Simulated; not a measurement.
# SiC (model cell, started as NiAs type): phonon inputs changed, part 2 of 2

Aim: a phonon run on SiC (model cell, started as NiAs type) at the usual settings, then tests of other inputs against it.

DFT PBEsol, scalar-relativistic, plane waves, PAW.

So far, highest frequency on the path or at a solved wavevector (cm⁻¹): step 3 (phonons on a q mesh) 823.

The structure was built from a prototype and need not be the compound's stable phase.

## 4. Test: field response on

The change under test: field response on. The response to a static field needs a gap. Against the base run the input also has no q mesh and a cap on SCF iterations.

Contents of input.yaml:

```yaml
crystal:
  lattice:
    - [2.8523935196, 0.0, 0.0]
    - [-1.4261967598, 2.4702452496, 0.0]
    - [0.0, 0.0, 4.7322581433]
  atoms:
    - { symbol: Si, position: [0.0, 0.0, 0.0] }
    - { symbol: Si, position: [0.0, 0.0, 0.5] }
    - { symbol: C, position: [0.3333333333, 0.6666666667, 0.25] }
    - { symbol: C, position: [0.6666666667, 0.3333333333, 0.75] }
kpoints:
  mp_grid: { grid: [15, 15, 8] }
hamiltonian:
  xc: pbesol
scf:
  occupations: { method: methfessel_paxton, width: 0.15 }
  max_iter: 100
output:
  eigenvalues: true
phonons:
  method: dfpt
  dielectric: true
  rigid_motions: translations
```

The run is started by

```sh
> dft run input.yaml --threads 4 --pin off --max-ram 7168MiB --backend cpu --events-out ev --progress --plain --runs-dir out
```

Numbers of over 12 decimals in the logs are rounded to 6 here.

Output:

```text
Engine: dft, x86_64-unknown-linux-gnu
Pseudopotentials: kind: paw
Pseudopotential: Si, paw, valence charge 4, recommended cutoff 420 eV (normal), Si.paw
Pseudopotential: C, paw, valence charge 4, recommended cutoff 420 eV (normal), C.paw
Functional definition: PBEsol
  exchange = pbesol_x
  correlation = pbesol_c
Crystal: 4 atoms, lattice volume = 33.344 Å³
Basis set: ecut = 420 eV, 651 PW (Γ), exchange–correlation on 40×40×64 points (8 copies of the dense FFT grid, shifted against one another)
Bands: 12, of which v1, the nominal top of the filled ones, is band 8 counted from 1 (7 counted from 0)
Symmetry: 24 space group operations
k-points: 488 of 1800 (irreducible under 2 space group operations, time reversal used)
Non-local potential: Si, projectors of the file, l = 0: 2, l = 1: 2, l = 2: 2
Non-local potential: C, projectors of the file, l = 0: 2, l = 1: 2, l = 2: 1
PAW form: soft (Blöchl's): semilocal exchange-correlation on the pseudo side does not see the compensation charge
PAW frozen core: Si, regenerated for the run's functional, and the local potential with it (the file was generated under x = pbe(κ = 0.804, μ = 0.219515), c = pbe(β = 0.066725))
PAW frozen core: C, regenerated for the run's functional, and the local potential with it (the file was generated under x = pbe(κ = 0.804, μ = 0.219515), c = pbe(β = 0.066725))
PAW one-centre angular grid: Si, 110 points (default); XC on 64 Gauss nodes
PAW one-centre angular grid: C, 110 points (default); XC on 64 Gauss nodes
Initial density: superposition of atomic densities (neutral atoms: chi_scale 0, normalization atom), corrected by the library's trained network
Initial wavefunctions: pseudopotential atomic-orbital guess
Functional: x = pbesol(κ = 0.804, μ = 0.123457), c = pbesol(β = 0.046)
SCF iter   1: F=—  HF=-1734.589724 eV  |F-HF|=—  |Δ(HF+E_count)|=         —  Δρ=6.93e-3  dr2=1.41e-2  ethr=1.77e-3  ⟨swp⟩=5.2  Hψ=37830  notcnv=0
preconditioner: auto → none  [metal: Δε(μ)=0.017 eV  Ē_g=12.383 eV  σ=0.150 eV  W_gap=0.10  n_scr=2 (ndim 8)  ℏωp=25.7 eV  f_vac=0.000  D(μ)=0.37/eV (n_scr^D=2)  sad-step TF]
SCF iter   2: F=—  HF=-1734.586748 eV  |F-HF|=—  |Δ(HF+E_count)|=   2.98e-3  S|Δr|=    0.00e0  Δρ=3.42e-3  dr2=3.51e-3  ethr=8.83e-5  ⟨swp⟩=1.0  Hψ=9907  notcnv=0
SCF iter   3: F=—  HF=-1734.585875 eV  |F-HF|=—  |Δ(HF+E_count)|=   8.73e-4  S|Δr|=    0.00e0  Δρ=5.75e-4  dr2=1.06e-4  ethr=2.19e-5  ⟨swp⟩=2.0  Hψ=9761  notcnv=0
SCF iter   4: F=—  HF=-1734.585858 eV  |F-HF|=—  |Δ(HF+E_count)|=   1.67e-5  S|Δr|=    0.00e0  Δρ=1.27e-4  dr2=3.32e-6  ethr=6.61e-7  ⟨swp⟩=2.1  Hψ=8904  notcnv=0
SCF iter   5: F=—  HF=-1734.585859 eV  |F-HF|=—  |Δ(HF+E_count)|=   1.22e-6  S|Δr|=    0.00e0  Δρ=1.65e-5  dr2=8.40e-8  ethr=2.07e-8  ⟨swp⟩=2.1  Hψ=9575  notcnv=0
SCF iter   6: F=—  HF=-1734.585859 eV  |F-HF|=—  |Δ(HF+E_count)|=   6.80e-8  S|Δr|=    0.00e0  Δρ=2.57e-6  dr2=8.73e-10  ethr=5.25e-10  ⟨swp⟩=2.5  Hψ=9322  notcnv=0
SCF iter   7: F=—  HF=-1734.585859 eV  |F-HF|=—  |Δ(HF+E_count)|=  8.00e-10  S|Δr|=    0.00e0  Δρ=6.82e-7  dr2=1.35e-10  ethr=1.00e-12  ⟨swp⟩=6.0  Hψ=26933  notcnv=0
SCF iter   8: F=-1734.585859 eV  HF=-1734.585859 eV  |F-HF|=4.55e-13  |Δ(HF+E_count)|=  2.82e-11  S|Δr|=    0.00e0  Δρ=2.84e-8  dr2=1.71e-13  ethr=1.00e-12  ⟨swp⟩=5.9  Hψ=24776  notcnv=0
SCF 1 converged in 8 iterations: F = -1734.585859 eV  dr2 = 1.71e-13
[...]
Step failed. What follows is not a result of the run: it is the report of the last solve that finished, which converged after 8 SCF iterations.
Free energy (F): -1734.585859 eV
Harris-Foulkes:  -1734.585859 eV  (|F-HF|=4.55e-13)
Internal energy: -1734.586157 eV  (E = F + TS)
E sigma→0 (E₀):  -1734.585934 eV
Entropy (-TS):   0.000298 eV (0.074 meV/atom)
Fermi energy:    13.670948 eV
--- Per-component energies (eV) ---
  E_band       = 105.586237
  E_kinetic    = 279.121771
  E_local      = -110.782955  (includes V_loc(G=0)·N_el)
  E_nonlocal   = 99.888904
  E_hartree    = 38.905811
  E_xc         = -212.166209
  E_vxc        = -222.377312  (∫ρ·V_xc dr)
  E_paw        = -1188.063602  (= ΣΔE_a)
  E_vpaw       = -18.075820  (= ΣTr[D̂ρ^β])
  E_aug_tail   = 0.000024  (compensation charges beyond the density's cutoff)
  E_ewald      = -641.595224
  E_core_change = 0.105322  (= ΣΔE_core)
  E_smearing   = 0.000298  (= −TS)
  E_closure    = 0.000000  (closes the sum)
  Σ components = -1734.585859   (vs F -1734.585859, Δ=0.00e0)
--- Band table (eV; the first three rows and the last of 488) ---
  k-point 0: bands = [... 4 lower, 13.0019, 13.5481, 13.5481, 13.8420, 19.2050, 19.5936, 21.3125, 21.9104]
  k-point 1: bands = [... 4 lower, 13.0333, 13.2172, 13.5410, 13.5410, 19.2944, 19.6044, 21.6383, 21.6383]
  k-point 2: bands = [... 4 lower, 13.1192, 13.1192, 13.5143, 13.5143, 19.4340, 19.6281, 21.1597, 21.1597]
  k-point 487: bands = [... 4 lower, 6.7310, 9.0752, 9.9253, 11.5035, 14.8545, 19.5762, 20.2642, 22.0807]
End of that report.
Error: Γ-DFPT ε∞ and Z* are undefined for a ground state with partly filled bands, as here, since free carriers in a crystal screen a static homogeneous field. In a gapped crystal the cause is smearing tails, as with the default Fermi–Dirac width of 0.1 eV at gaps under some 2 eV. If the crystal has a gap, set `scf.occupations.method: fixed`, or, in a phonon run without `phonons.dynamical_quadrupoles`, leave `phonons [...]
```

Run time: 2.8 s. Hardware: 4 threads of Intel Xeon Platinum 8488C (Sapphire Rapids), shared host; peak memory 0.51 GiB.

The run ended with an error after its SCF cycle had converged; no result of it is taken.

The fault put into the input: a field response asked of a metal.

## 5. Test: Gaussian smearing 0.3 eV

The change under test: Gaussian smearing 0.3 eV. Smearing changes how the states near the Fermi level or the gap screen a displacement. Against the base run the input also has a 2×2×2 q mesh and a 16×16×8 k mesh.

input.yaml, the sections that differ from step 4:

```yaml
kpoints:
  mp_grid: { grid: [16, 16, 8] }
scf:
  occupations: { method: gaussian, width: 0.3 }
phonons:
  method: dfpt
  qmesh: [2, 2, 2]
  temperatures: { t_max: 1000, t_step: 50 }
  qpath:
    path:
      - [[0.0, 0.0, 0.0], [0.5, 0.0, 0.0], [0.33333333, 0.33333333, 0.0], [0.0, 0.0, 0.0], [0.0, 0.0, 0.5], [0.5, 0.0, 0.5], [0.33333333, 0.33333333, 0.5], [0.0, 0.0, 0.5]]
      - [[0.5, 0.0, 0.5], [0.5, 0.0, 0.0]]
      - [[0.33333333, 0.33333333, 0.5], [0.33333333, 0.33333333, 0.0]]
    npoints: 10
# crystal, hamiltonian, output: as in step 4
```

Output:

```text
[...]
Crystal: 4 atoms, lattice volume = 33.344 Å³
Basis set: ecut = 420 eV, 651 PW (Γ), exchange–correlation on 40×40×64 points (8 copies of the dense FFT grid, shifted against one another)
Bands: 12, of which v1, the nominal top of the filled ones, is band 8 counted from 1 (7 counted from 0)
Symmetry: 24 space group operations
k-points: 150 of 2048
[...]
SCF iter   1: F=—  HF=-1734.598676 eV  |F-HF|=—  |Δ(HF+E_count)|=         —  Δρ=7.11e-3  dr2=1.51e-2  ethr=1.77e-3  ⟨swp⟩=5.1  Hψ=11301  notcnv=0
[...]
SCF iter   8: F=-1734.594575 eV  HF=-1734.594575 eV  |F-HF|=0.00e0  |Δ(HF+E_count)|=  1.34e-11  Δρ=1.78e-8  dr2=3.83e-14  ethr=1.00e-12  ⟨swp⟩=5.5  Hψ=7470  notcnv=0
SCF 1 converged in 8 iterations: F = -1734.594575 eV  dr2 = 3.83e-14
[...]
SCF iter   7: F=-1734.594575 eV  HF=-1734.594575 eV  |F-HF|=4.55e-13  |Δ(HF+E_count)|=  9.09e-13  Δρ=8.09e-10  dr2=1.84e-16  ethr=1.00e-12  ⟨swp⟩=1.0  Hψ=4221  notcnv=0
SCF 2 converged in 7 iterations: F = -1734.594575 eV  dr2 = 1.84e-16
[...]
SCF converged after 8 iterations
Free energy (F): -1734.594575 eV
[...]
Internal energy: -1734.576661 eV  (E = F + TS)
E sigma→0 (E₀):  -1734.585618 eV
Entropy (-TS):   -0.017915 eV (-4.479 meV/atom)
Fermi energy:    13.701681 eV
[...]
--- Band table (eV; the first three rows and the last of 150) ---
  k-point 0: bands = [... 4 lower, 12.9978, 13.5445, 13.5445, 13.8395, 19.2045, 19.5919, 21.3110, 21.9093]
  k-point 1: bands = [... 4 lower, 13.0291, 13.2151, 13.5374, 13.5374, 19.2936, 19.6027, 21.6377, 21.6377]
  k-point 2: bands = [... 4 lower, 13.1151, 13.1151, 13.5105, 13.5105, 19.4328, 19.6264, 21.1598, 21.1598]
  k-point 149: bands = [... 4 lower, 5.6349, 5.6349, 12.4589, 12.4589, 17.4884, 17.4884, 18.5316, 18.5316]
[...]
ASR residual: 1.443e-5 → 0.000e0 eV/Å²; symmetrization residual: 1.676e-7 eV/Å²
  ASR residual per site (eV/Å²): 1.44e-5 1.44e-5 1.04e-5 1.04e-5
[...]
--- Phonons (arbitrary-q DFPT): 4 irreducible q on the 2×2×2 mesh ---
[...]
interpolated dispersion: 93 rows × 12 modes
[...]
```

It took 63 s on 4 threads; peak memory 0.94 GiB; 3.7 min of CPU time.

Numbers from this step:

| Property | Result |
| --- | --- |
| sum-rule residual before enforcement | 1.44e-5 eV/Å² |
| highest frequency on the path or at a solved wavevector | 816.9 cm⁻¹ |
| mean frequency | 488.4 cm⁻¹ |
| highest optical mode at the zone centre (no LO-TO term) | 768.0 cm⁻¹ |
| lowest optical zone-centre mode | 182.6 cm⁻¹ |
| lowest mode on the q mesh (acoustic modes at Γ apart) | 131.8 cm⁻¹ |

Frequencies (cm⁻¹) solved at each irreducible wavevector; negative means imaginary. Frequencies by wavevector, by row:

```
q in reciprocal lattice units  star  mode 1  mode 2  mode 3  mode 4  mode 10  mode 11  mode 12
                        0 0 0     1       0       0       0   182.6    558.2    759.1      768
                     0 0 -0.5     1   131.8   131.8   131.8   131.8    572.2    745.2    745.2
                     0 -0.5 0     3   153.6   272.3   272.6     376    667.8    780.5      796
                  0 -0.5 -0.5     3   274.1   274.1   419.5   419.5    596.3    783.9    783.9
```

Patterns of degenerate modes are one choice out of their space. Modes at Γ, with each element's share of the kinetic energy:

```
mode  frequency (cm⁻¹)  symmetry  Si %  C %
   1               0.0  acoustic    70   30
   2               0.0  acoustic    70   30
   3               0.0  acoustic    70   30
   4             182.6       E2u   100    0
   5             182.6       E2u   100    0
   6             362.9       A2u    30   70
   7             529.1       E1u    30   70
   8             529.1       E1u    30   70
   9             558.2       E2g     0  100
  10             558.2       E2g     0  100
  11             759.1       B2u   100    0
  12             768.0       B1g     0  100
```

With Gaussian smearing 0.3 eV the modes at Γ move by up to 19.3 cm⁻¹.

## 6. Summary of results

- highest optical mode at the zone centre (no LO-TO term), base: 778 cm⁻¹
- lowest optical zone-centre mode, base: 182 cm⁻¹
- highest optical mode at the zone centre (no LO-TO term), Gaussian smearing 0.3 eV: 768 cm⁻¹
- lowest optical zone-centre mode, Gaussian smearing 0.3 eV: 183 cm⁻¹

With field response on the run ended with an error: a field response asked of a metal. With Gaussian smearing 0.3 eV the modes at Γ move by up to 19.3 cm⁻¹. The q mesh stands for a supercell only 8.6 Å across, so branches between the solved wavevectors are rough. With no gap, or one that is small against the smearing, the frequencies hang on the k mesh and the smearing, most of all near Kohn anomalies. A phonon run warned that its eigensolver left some bands unconverged in a pass. The starting cell was built on a prototype and not taken from a measurement, so the phase need not exist. These are harmonic frequencies at zero temperature: anharmonic shifts, linewidths and thermal expansion are left out.

[Logs are printed without paths, hosts, clocks, repeated set-up lines and the standing remarks that a program may print on its own settings, such as how far it seeks lower states.]

[Hosts, paths, dates, database ids (printed as entryN), source tags and the programs' standing remarks are cut or masked in the printed files.]
